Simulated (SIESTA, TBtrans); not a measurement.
# 21 atomic layers of GaAs(001), As-terminated, between Pd(100) leads (relaxed at zero bias, lead layers held): electron transport

Aim: how much does the transmission of 21 atomic layers of GaAs(001), As-terminated, between Pd(100) leads (relaxed at zero bias, lead layers held) hang on the level of theory, and what does each level cost? The current runs along the third cell vector; the first and last atoms are layers of the leads.

Program: SIESTA 5.4.2 and TBtrans 5.4.2. Level of theory: PBE, numerical atomic orbitals (DZP), PseudoDojo norm-conserving files converted to PSML; other levels are named step by step, in the first sound run; inputs show where later runs differ. Results are calculated unless marked as measured.

Most raw output is cut from this account.

In doubt: a PseudoDojo file used here is known to give poor structures and forces, which bears on pressures, cells, forces and phonons.

### Step 1. Starting point

The cell holds 47 atoms: 26 Pd, 11 As and 10 Ga. Cell: a = 3.940 Å, b = 3.940 Å, c = 56.766 Å, α = 90.0°, β = 90.0°, γ = 90.0°. Regions: left electrode layer, 8 atoms (8 Pd); scattering region, 31 atoms (10 Pd, 11 As and 10 Ga); right electrode layer, 8 atoms (8 Pd). The structure's axis is c.

### Step 2. Relaxing the channel

The cell was put together by a script, and a conductance hangs on how the channel binds, so the channel relaxes first, in a cell of fixed length. The input lists the atoms that are held; the electrode layers are among them, since they must match the electrode run.

Input file RELAX.fdf:

```
SystemLabel RELAX
NumberOfAtoms 47
NumberOfSpecies 3
%block ChemicalSpeciesLabel
  1 46 Pd
  2 33 As
  3 31 Ga
%endblock ChemicalSpeciesLabel
LatticeConstant 1.0 Ang
%block LatticeVectors
  3.940000 0.000000 0.000000
  0.000000 3.940000 0.000000
  0.000000 0.000000 56.765738
%endblock LatticeVectors
AtomicCoordinatesFormat Ang
%block AtomicCoordinatesAndAtomicSpecies
  0.000000 0.000000 0.985000 1
  1.970000 1.970000 0.985000 1
  1.970000 0.000000 2.955000 1
  0.000000 1.970000 2.955000 1
  0.000000 0.000000 4.925000 1
  1.970000 1.970000 4.925000 1
  1.970000 0.000000 6.895000 1
  0.000000 1.970000 6.895000 1
  0.000000 0.000000 8.865000 1
  1.970000 1.970000 8.865000 1
  1.970000 0.000000 10.835000 1
  0.000000 1.970000 10.835000 1
  0.000000 0.000000 12.622372 2
  1.970000 0.000000 14.099922 3
  1.970000 1.970000 15.577472 2
  0.000000 1.970000 17.055021 3
  0.000000 0.000000 18.532571 2
  1.970000 0.000000 20.010121 3
  1.970000 1.970000 21.487670 2
  0.000000 1.970000 22.965220 3
  0.000000 0.000000 24.442770 2
  1.970000 0.000000 25.920319 3
  1.970000 1.970000 27.397869 2
  0.000000 1.970000 28.875419 3
  0.000000 0.000000 30.352968 2
  1.970000 0.000000 31.830518 3
  1.970000 1.970000 33.308068 2
  0.000000 1.970000 34.785618 3
  0.000000 0.000000 36.263167 2
  1.970000 0.000000 37.740717 3
  1.970000 1.970000 39.218267 2
  0.000000 1.970000 40.695816 3
  0.000000 0.000000 42.173366 2
  1.970000 0.000000 43.960738 1
  0.000000 1.970000 43.960738 1
  0.000000 0.000000 45.930738 1
  1.970000 1.970000 45.930738 1
  1.970000 0.000000 47.900738 1
  0.000000 1.970000 47.900738 1
  0.000000 0.000000 49.870738 1
  1.970000 1.970000 49.870738 1
  1.970000 0.000000 51.840738 1
  0.000000 1.970000 51.840738 1
  0.000000 0.000000 53.810738 1
  1.970000 1.970000 53.810738 1
  1.970000 0.000000 55.780738 1
  0.000000 1.970000 55.780738 1
%endblock AtomicCoordinatesAndAtomicSpecies
XC.Functional GGA
XC.Authors PBE
PAO.BasisSize DZP
PAO.EnergyShift 0.01 Ry
PAO.SplitNorm 0.15
Mesh.Cutoff 200 Ry
ElectronicTemperature 1200 K
Spin non-polarized
MaxSCFIterations 100
SCF.MustConverge false
SCF.DM.Tolerance 0.001
SCF.H.Tolerance 0.01 eV
SCF.Mixer.Method Pulay
SCF.Mixer.Weight 0.1
SCF.Mixer.History 8
WriteMullikenPop 1
%block kgrid.MonkhorstPack
  3 0 0 0.0
  0 3 0 0.0
  0 0 1 0.0
%endblock kgrid.MonkhorstPack
MD.TypeOfRun Broyden
MD.Steps 14
MD.MaxForceTol 0.1 eV/Ang
MD.MaxDispl 0.15 Ang
Geometry.Must.Converge false
WriteForces true
WriteMDXmol true
%block Geometry.Constraints
  atom [1 -- 8]
  atom [40 -- 47]
%endblock Geometry.Constraints
```

The run is started by

```sh
> OMP_NUM_THREADS=1 mpirun -n 4 siesta RELAX.fdf > relax.out
```

It took 14 min on 4 MPI ranks of Arm Neoverse V1, shared host; peak memory 1.4 GiB.

Relaxation path:

```tsv
step	energy less that of the first step (eV)
1	0.0000
2	-0.1745
3	-0.4958
4	-0.4864
```

The atoms that moved most (Å):

```tsv
atom	dx	dy	dz	length
As33	0.000	0.000	0.162	0.162
As13	0.000	0.000	-0.161	0.161
Pd12	0.000	0.000	0.103	0.103
Pd34	0.000	0.000	-0.102	0.102
Ga32	0.000	0.000	-0.033	0.033
Ga14	0.000	0.000	0.033	0.033
Pd9	0.000	0.000	0.032	0.032
Pd36	0.000	0.000	-0.030	0.030
```

Numbers from this step:

* free energy: -148373.4040 eV
* Fermi energy: -4.463 eV
* orbitals: 872
* largest force component on a free atom: 0.08002 eV/Å
* geometry steps: 5

The path lists 4 of the run's 5 geometries; the energy of the last one is missing from the table. From the first geometry to the last the energy changes by -0.521 eV.

### Step 3. Bulk run of the lead

This step: PBE, numerical atomic orbitals (DZP), PseudoDojo norm-conserving files converted to PSML; periodic bulk run (SIESTA 5.4.2).

System of this step: principal layer of the lead. The cell holds 8 atoms: 8 Pd. Its edges and angles: a = 3.940 Å, b = 3.940 Å, c = 7.880 Å, α = 90.0°, β = 90.0°, γ = 90.0°. The structure's axis is c.

The half-infinite leads enter through self-energies, which come from the Hamiltonian of one bulk principal layer. This run also gives the lead's Fermi level, to which the junction is matched.

Input file ELEC.fdf:

```
SystemLabel ELEC
NumberOfAtoms 8
NumberOfSpecies 3
%block ChemicalSpeciesLabel
  1 46 Pd
  2 33 As
  3 31 Ga
%endblock ChemicalSpeciesLabel
LatticeConstant 1.0 Ang
%block LatticeVectors
  3.940000 0.000000 0.000000
  0.000000 3.940000 0.000000
  0.000000 0.000000 7.880000
%endblock LatticeVectors
AtomicCoordinatesFormat Ang
%block AtomicCoordinatesAndAtomicSpecies
  0.000000 0.000000 0.985000 1
  1.970000 1.970000 0.985000 1
  1.970000 0.000000 2.955000 1
  0.000000 1.970000 2.955000 1
  0.000000 0.000000 4.925000 1
  1.970000 1.970000 4.925000 1
  1.970000 0.000000 6.895000 1
  0.000000 1.970000 6.895000 1
%endblock AtomicCoordinatesAndAtomicSpecies
XC.Functional GGA
XC.Authors PBE
PAO.BasisSize DZP
PAO.EnergyShift 0.01 Ry
PAO.SplitNorm 0.15
Mesh.Cutoff 300 Ry
ElectronicTemperature 300 K
Spin non-polarized
MaxSCFIterations 200
SCF.MustConverge true
SCF.DM.Tolerance 0.0001
SCF.H.Tolerance 0.001 eV
SCF.Mixer.Method Pulay
SCF.Mixer.Weight 0.05
SCF.Mixer.History 10
WriteMullikenPop 1
%block kgrid.MonkhorstPack
  6 0 0 0.0
  0 6 0 0.0
  0 0 12 0.0
%endblock kgrid.MonkhorstPack
Diag.ParallelOverK true
TS.HS.Save true
TS.DE.Save true
```

The run is started by

```sh
> OMP_NUM_THREADS=1 mpirun -n 4 siesta ELEC.fdf > periodic.lead.out
```

Wall time 22 s (4 MPI ranks); peak memory 0.89 GiB.

Numbers from this step:

| Quantity | Value |
| --- | --- |
| free energy | -29486.8661 eV |
| Fermi energy | -5.559 eV |
| orbitals | 152 |
| largest coupling past the next principal layer | 0 eV |

SIESTA lists orbital radii in bohr. The longest on the lead's atoms, 7.50 bohr, is 3.97 Å, so two such orbitals overlap up to 7.94 Å; the nearest atoms of layers two apart are 10.05 Å apart. The projectors of the pseudopotentials let the Hamiltonian reach a little farther than the overlap.

The open system couples each principal layer to its neighbours alone. The stored Hamiltonian has no element past the next layer.

### Step 4. The junction at zero bias, case PBE, DZP, periodic

This step: PBE, numerical atomic orbitals (DZP), PseudoDojo norm-conserving files converted to PSML; periodic run of the junction (SIESTA 5.4.2).

System of this step: 21 atomic layers of GaAs(001), As-terminated, between Pd(100) leads as built, then relaxed. The cell holds 47 atoms: 26 Pd, 11 As and 10 Ga. Cell: a = 3.940 Å, b = 3.940 Å, c = 56.766 Å, α = 90.0°, β = 90.0°, γ = 90.0°. Regions: left electrode layer, 8 atoms (8 Pd); scattering region, 31 atoms (10 Pd, 11 As and 10 Ga); right electrode layer, 8 atoms (8 Pd). The structure's axis is c.

The junction runs as a periodic cell, and its Hamiltonian is saved for the transmission.

Input file DEV.fdf:

```
SystemLabel DEV
NumberOfAtoms 47
NumberOfSpecies 3
%block ChemicalSpeciesLabel
  1 46 Pd
  2 33 As
  3 31 Ga
%endblock ChemicalSpeciesLabel
LatticeConstant 1.0 Ang
%block LatticeVectors
  3.940000 0.000000 0.000000
  0.000000 3.940000 0.000000
  0.000000 0.000000 56.765738
%endblock LatticeVectors
AtomicCoordinatesFormat Ang
%block AtomicCoordinatesAndAtomicSpecies
  0.000000 0.000000 0.985000 1
  1.970000 1.970000 0.985000 1
  1.970000 0.000000 2.955000 1
  0.000000 1.970000 2.955000 1
  0.000000 0.000000 4.925000 1
  1.970000 1.970000 4.925000 1
  1.970000 0.000000 6.895000 1
  0.000000 1.970000 6.895000 1
  -0.000000 0.000000 8.896753 1
  1.970000 1.970000 8.860155 1
  1.970000 0.000000 10.811576 1
  -0.000000 1.970000 10.937713 1
  0.000000 -0.000000 12.461007 2
  1.970000 -0.000000 14.132639 3
  1.970000 1.970000 15.593134 2
  0.000000 1.970000 17.076724 3
  0.000000 0.000000 18.533410 2
  1.970000 0.000000 20.014686 3
  1.970000 1.970000 21.486361 2
  0.000000 1.970000 22.968205 3
  0.000000 -0.000000 24.445376 2
  1.970000 0.000000 25.921609 3
  1.970000 1.970000 27.396871 2
  0.000000 1.970000 28.873481 3
  -0.000000 -0.000000 30.350830 2
  1.970000 0.000000 31.828564 3
  1.970000 1.970000 33.311312 2
  -0.000000 1.970000 34.781287 3
  0.000000 0.000000 36.260464 2
  1.970000 0.000000 37.717843 3
  1.970000 1.970000 39.201015 2
  -0.000000 1.970000 40.662991 3
  -0.000000 0.000000 42.334925 2
  1.970000 0.000000 43.858259 1
  0.000000 1.970000 43.984972 1
  0.000000 0.000000 45.900433 1
  1.970000 1.970000 45.937253 1
  1.970000 -0.000000 47.910929 1
  0.000000 1.970000 47.896348 1
  0.000000 0.000000 49.870738 1
  1.970000 1.970000 49.870738 1
  1.970000 0.000000 51.840738 1
  0.000000 1.970000 51.840738 1
  0.000000 0.000000 53.810738 1
  1.970000 1.970000 53.810738 1
  1.970000 0.000000 55.780738 1
  0.000000 1.970000 55.780738 1
%endblock AtomicCoordinatesAndAtomicSpecies
XC.Functional GGA
XC.Authors PBE
PAO.BasisSize DZP
PAO.EnergyShift 0.01 Ry
PAO.SplitNorm 0.15
Mesh.Cutoff 300 Ry
ElectronicTemperature 300 K
Spin non-polarized
MaxSCFIterations 200
SCF.MustConverge true
SCF.DM.Tolerance 0.0001
SCF.H.Tolerance 0.001 eV
SCF.Mixer.Method Pulay
SCF.Mixer.Weight 0.05
SCF.Mixer.History 10
WriteMullikenPop 1
%block kgrid.MonkhorstPack
  6 0 0 0.0
  0 6 0 0.0
  0 0 2 0.0
%endblock kgrid.MonkhorstPack
%block TS.Elecs
  Left
  Right
%endblock TS.Elecs
%block TS.Elec.Left
  HS ELEC.TSHS
  DM-init bulk
  chemical-potential Left
  semi-inf-direction -A3
  electrode-position 1
  bulk true
  Eta 0.0001 eV
  Out-of-core true
  tbt.Out-of-core false
%endblock TS.Elec.Left
%block TS.Elec.Right
  HS ELEC.TSHS
  DM-init bulk
  chemical-potential Right
  semi-inf-direction +A3
  electrode-position end -1
  bulk true
  Eta 0.0001 eV
  Out-of-core true
  tbt.Out-of-core false
%endblock TS.Elec.Right
%block TS.ChemPots
  Left
  Right
%endblock TS.ChemPots
%block TS.ChemPot.Left
  mu V/2
  contour.eq
    begin
      C-Left
      T-Left
    end
%endblock TS.ChemPot.Left
%block TS.Contour.C-Left
  part circle
  from -110.0 eV + V/2 to -10 kT + V/2
  points 40
  method g-legendre
%endblock TS.Contour.C-Left
%block TS.Contour.T-Left
  part tail
  from prev to inf
  points 10
  method g-fermi
%endblock TS.Contour.T-Left
%block TS.ChemPot.Right
  mu -V/2
  contour.eq
    begin
      C-Right
      T-Right
    end
%endblock TS.ChemPot.Right
%block TS.Contour.C-Right
  part circle
  from -110.0 eV - V/2 to -10 kT - V/2
  points 40
  method g-legendre
%endblock TS.Contour.C-Right
%block TS.Contour.T-Right
  part tail
  from prev to inf
  points 10
  method g-fermi
%endblock TS.Contour.T-Right
TS.Elecs.Neglect.Principal true
TS.Contours.Eq.Pole 2.5 eV
%block TS.Contours.nEq
  neq
%endblock TS.Contours.nEq
%block TS.Contour.nEq.neq
  part line
  from -|V|/2 - 5 kT to |V|/2 + 5 kT
  delta 0.02 eV
  method mid-rule
%endblock TS.Contour.nEq.neq
Diag.ParallelOverK true
SaveElectrostaticPotential true
DM.UseSaveDM true
SolutionMethod diagon
TS.HS.Save true
```

The run is started by

```sh
> OMP_NUM_THREADS=1 mpirun -n 4 siesta DEV.fdf > periodic.scf0.out
```

It took 24 min on 4 MPI ranks; peak memory 2.2 GiB.

Numbers from this step:

```
free energy  : -148373.5664 eV
Fermi energy : -4.490 eV
orbitals     : 872
lead step    : 0.01359 eV
```

This run is periodic; the leads' self-energies come in only at the next step. Counted from each run's Fermi level, the end layer's on-site energies lie 0.014 eV from those of the bulk electrode, a small step on average. The largest force on an atom between the electrode layers is 0.39 eV/Å.

### Step 5. T(E) at 0 V, case PBE, DZP, periodic

This step: PBE, numerical atomic orbitals (DZP), PseudoDojo norm-conserving files converted to PSML; Hamiltonian of the periodic cell between leads' self-energies (TBtrans 5.4.2).

T(E) comes from the Green function of the saved Hamiltonian with both leads attached, energy by energy.

Input file TBT.fdf:

```
TS.Voltage 0 eV
TBT.HS DEV.TSHS
%block TBT.k
  8 0 0 0.0
  0 8 0 0.0
  0 0 1 0.0
%endblock TBT.k
%block TBT.Contour.line
  from -1.02 eV to 1.02 eV
  delta 0.04 eV
  method mid-rule
%endblock TBT.Contour.line
TBT.T.Bulk true
TBT.DOS.Gf true
TBT.T.Eig 3
TBT.Elecs.Eta 0.0001 eV
%include DEV.fdf
```

The run is started by

```sh
> OMP_NUM_THREADS=1 mpirun -n 4 tbtrans TBT.fdf > periodic.tbt0.out
```

The job ended after 3.1 min (4 MPI ranks; peak memory 0.27 GiB).

This step gave:

```
transmission at the Fermi level : 0.006082
open channels of the lead       : 3.509
conductance                     : 0.006290 G₀
conductance per area            : 3.14e12 S/m²
```

One spin. The transmission by energy, zero at the Fermi level:

```tsv
energy (eV)	transmission
-1.000	0.155
-0.920	0.0469
-0.800	0.0949
-0.720	0.0198
-0.600	0.0117
-0.520	0.0157
-0.480	0.0289
-0.440	0.0100
-0.320	0.00720
-0.240	0.00701
-0.160	0.00705
-0.040	0.00707
0.000	0.00608
0.040	0.00590
0.160	0.00537
0.240	0.00623
0.320	0.00788
0.440	0.0128
0.520	0.0189
0.600	0.0291
0.720	0.0618
0.800	0.0985
0.920	0.162
1.000	0.179
```

At the mean Fermi level; k in fractions of b1, b2. Transmission by k:

```tsv
k1	k2	weight	t
-0.375	0	0.03125	0.002187
-0.25	0	0.03125	0.003751
-0.125	0	0.03125	0.0083
0	0	0.01562	0.3241
0.5	0	0.01562	0.003398
-0.375	0.125	0.03125	2.71e-5
-0.25	0.125	0.03125	9.35e-5
-0.125	0.125	0.03125	1.19e-4
0	0.125	0.03125	0.007993
0.125	0.125	0.03125	1.19e-4
0.25	0.125	0.03125	9.35e-5
0.375	0.125	0.03125	2.71e-5
0.5	0.125	0.03125	6.43e-6
-0.375	0.25	0.03125	6.65e-9
-0.25	0.25	0.03125	2.27e-6
-0.125	0.25	0.03125	9.42e-5
0	0.25	0.03125	0.00407
0.125	0.25	0.03125	9.42e-5
0.25	0.25	0.03125	2.27e-6
0.375	0.25	0.03125	6.65e-9
0.5	0.25	0.03125	1.62e-15
-0.375	0.375	0.03125	6.58e-6
-0.25	0.375	0.03125	7.43e-9
-0.125	0.375	0.03125	2.78e-5
0	0.375	0.03125	0.002143
0.125	0.375	0.03125	2.78e-5
0.25	0.375	0.03125	7.43e-9
0.375	0.375	0.03125	6.58e-6
0.5	0.375	0.03125	1.33e-9
-0.375	0.5	0.03125	3.17e-9
-0.25	0.5	0.03125	2.48e-15
-0.125	0.5	0.03125	6.30e-6
0	0.5	0.01562	0.003318
0.5	0.5	0.01562	2.66e-8
```

Mulliken DOS an atom, one spin over height of the atomic layer and energy from the Fermi level.

Ten even steps from '0' (0.00 states/eV) to '9' (1.67 states/eV), each cell a mean:
```
10000000000000000000000000
11100000000000000000001100
10000000000000000000000000
10000000000000000000000000
10000000000000000000000000
10000000000000000000000100
11100000000000000000001110
21000000000000000000000111
21000000000000000000000111
51000000000000000000000133
41000000000000000000000136
63000000000000000000000358
83100000000000000000000369
94110000000000000000010479
94010000000000000000000467
94010000000000000000010465
83000000000000000000000477
83000000000000000000000365
73000000000000000000000354
94000000000000000000000465
94000000000000000000000465
83000000000000000000000355
```
Columns: height of the atomic layer (Å) from 8.88 to 47.9 (not evenly spaced); rows upwards: energy from the Fermi level (eV) from -1 to 1.

One spin. Open channels of the lead against energy, zero at the Fermi level:

```tsv
energy (eV)	open channels of the lead
-1.000	4.49
-0.960	4.56
-0.880	4.43
-0.840	4.25
-0.800	4.25
-0.720	4.62
-0.680	4.62
-0.640	4.62
-0.560	4.93
-0.520	4.37
-0.440	4.50
-0.400	4.49
-0.360	4.43
-0.280	4.62
-0.240	4.62
-0.200	4.99
-0.120	4.87
-0.080	4.62
-0.040	3.68
0.000	3.51
0.040	3.01
0.080	2.39
0.120	1.91
0.200	1.58
0.240	1.83
0.280	1.33
0.360	1.26
0.400	1.27
0.440	1.27
0.520	1.27
0.560	1.27
0.640	1.27
0.680	1.27
0.720	1.27
0.800	1.27
0.840	1.27
0.880	1.27
0.960	1.51
1.000	1.51
```

One spin; device region. The density of states, device by energy, zero at the Fermi level; read off at these points:

energy (eV), density of states, device (states/eV) and a bar from the least value:
```
   -1.000       11.2 #######################
   -0.920       10.1 #####################
   -0.880       10.2 #####################
   -0.840       13.9 ##############################
   -0.800       11.0 #######################
   -0.720        9.5 ###################
   -0.640        9.5 ###################
   -0.600        9.7 ####################
   -0.520       13.4 #############################
   -0.440       11.2 #######################
   -0.360       10.7 ######################
   -0.320       12.5 ##########################
   -0.280       12.9 ############################
   -0.240       12.6 ###########################
   -0.160       11.9 #########################
   -0.120       10.8 ######################
   -0.080       11.8 #########################
   -0.040        9.4 ###################
    0.000        7.6 ##############
    0.040        7.5 ##############
    0.120        7.5 ##############
    0.160        4.0 ######
    0.240        3.5 ####
    0.320        3.2 ####
    0.360        3.0 ###
    0.440        3.6 ####
    0.520        2.3 #
    0.600        1.8 
    0.640        1.8 
    0.720        1.7 
    0.800        2.0 #
    0.880        2.0 #
    0.920        2.0 #
    1.000        3.7 #####
```

The eigenchannel transmission by energy, zero at the Fermi level:

```tsv
energy (eV)	channel 1	channel 2	channel 3
-1.000	0.122	0.0289	0.00399
-0.920	0.0343	0.00952	0.00309
-0.880	0.0221	0.00835	0.00297
-0.800	0.0657	0.0167	0.0124
-0.720	0.0157	0.00258	0.00146
-0.640	0.0109	0.00126	5.3e-4
-0.600	0.0102	0.00105	4.3e-4
-0.520	0.0138	0.00120	7.5e-4
-0.440	0.00781	0.00129	9.4e-4
-0.360	0.00729	9.1e-5	4.5e-5
-0.320	0.00711	6.8e-5	1.5e-5
-0.240	0.00695	5.4e-5	3.2e-6
-0.160	0.00699	5.7e-5	1.1e-6
-0.120	0.00702	5.8e-5	8.0e-7
-0.040	0.00700	7.1e-5	3.1e-7
0.000	0.00600	7.9e-5	2.1e-7
0.040	0.00580	9.8e-5	1.5e-7
0.120	0.00507	1.3e-4	7.4e-8
0.160	0.00521	1.6e-4	4.8e-8
0.240	0.00598	2.4e-4	1.3e-8
0.320	0.00749	3.9e-4	1.3e-11
0.360	0.00862	5.0e-4	2.5e-14
0.440	0.0120	8.4e-4	3.5e-13
0.520	0.0174	0.00152	3.7e-13
0.600	0.0261	0.00297	0
0.640	0.0328	0.00432	0
0.720	0.0516	0.0101	0
0.800	0.0728	0.0258	0
0.880	0.0968	0.0488	1.1e-14
0.920	0.103	0.0598	5.4e-14
1.000	0.113	0.0669	5.6e-8
```

The conductance is 0.00629 G0. The largest eigenchannels at the Fermi level pass 0.0060 and 7.9e-5 (means over the transverse mesh). A single transverse k-point gives 83 % of T at the Fermi level, so the value hangs on the mesh. By hand: With G0 = 2e²/h = 77.48 µS, G = 0.00629 × 77.48 µS = 0.487 µS, a resistance of 2.05 MΩ a cell. Per area that is a resistance of 0.319 Ω µm². The largest transmission lies at normal incidence, 0.32.

(Continued in part 2 of 2.)

[Logs are printed without paths, hosts, clocks, repeated set-up lines and the standing remarks that a program may print on its own settings, such as how far it seeks lower states.]

[Hosts, paths, dates, database ids (printed as entryN), source tags and the programs' standing remarks are cut or masked in the printed files.]
